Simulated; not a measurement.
Records of electronic-structure calculations.

## I(V) of Cu(111) + 1 layer Rh(111) / 4.0 Å vacuum / Cu(111)

The cell holds 25 atoms: 24 Cu and 1 Rh. Cell: a = 2.556 Å, b = 2.556 Å, c = 66.175 Å, α = 90.0°, β = 90.0°, γ = 120.0°. It derives from Cu and Rh. Regions: left lead, 13 atoms (12 Cu and 1 Rh); right lead, 12 atoms (12 Cu). Vacuum lies along c.

```yaml
method: plane-wave DFT, PBE, PAW files; density and current solved under bias between two reservoirs (Landauer), atoms on ideal sites; PAW set soft_1 (and 1 further level or step)
program: unnamed code
settings_of_one_run: cutoff 420 eV, 9×9×1 k-mesh, Fermi-Dirac occupations, smearing width 0.1 eV, lead face Cu(111), overlayer Rh(111), overlayer layers 1, gap 4 A, plane to plane, PAW set soft 1
cost: 1 run, 25 min in all on 4 threads of Arm Neoverse N1, shared host (the runs of this entry)
notes: The program’s warnings: xc potential rough in thin density. On every other k-point the current differs by up to 5.5 % (at 0.5 V), a sign, though no proof, that the mesh serves.
conductance_at_0_v: 1.6e14 S/m²
current_density_at_minus_1_v: -1.29e14 A/m²
current_density_at_minus_0p5_v: -7.33e13 A/m²
current_density_at_0p5_v: 7.41e13 A/m²
current_density_at_1_v: 1.62e14 A/m²
voltage_drop_at_1_v: 0.845 V
```

The junction passes 1.6e14 A/m² at 1 V and has a conductance of 1.6e14 S/m² at 0 V. With 0.11 G0 per surface cell the junction lies between tunnelling and contact.

[Logs are printed without paths, hosts, clocks, repeated set-up lines and the standing remarks that a program may print on its own settings, such as how far it seeks lower states.]

[Hosts, paths, dates, database ids (printed as entryN), source tags and the programs' standing remarks are cut or masked in the printed files.]
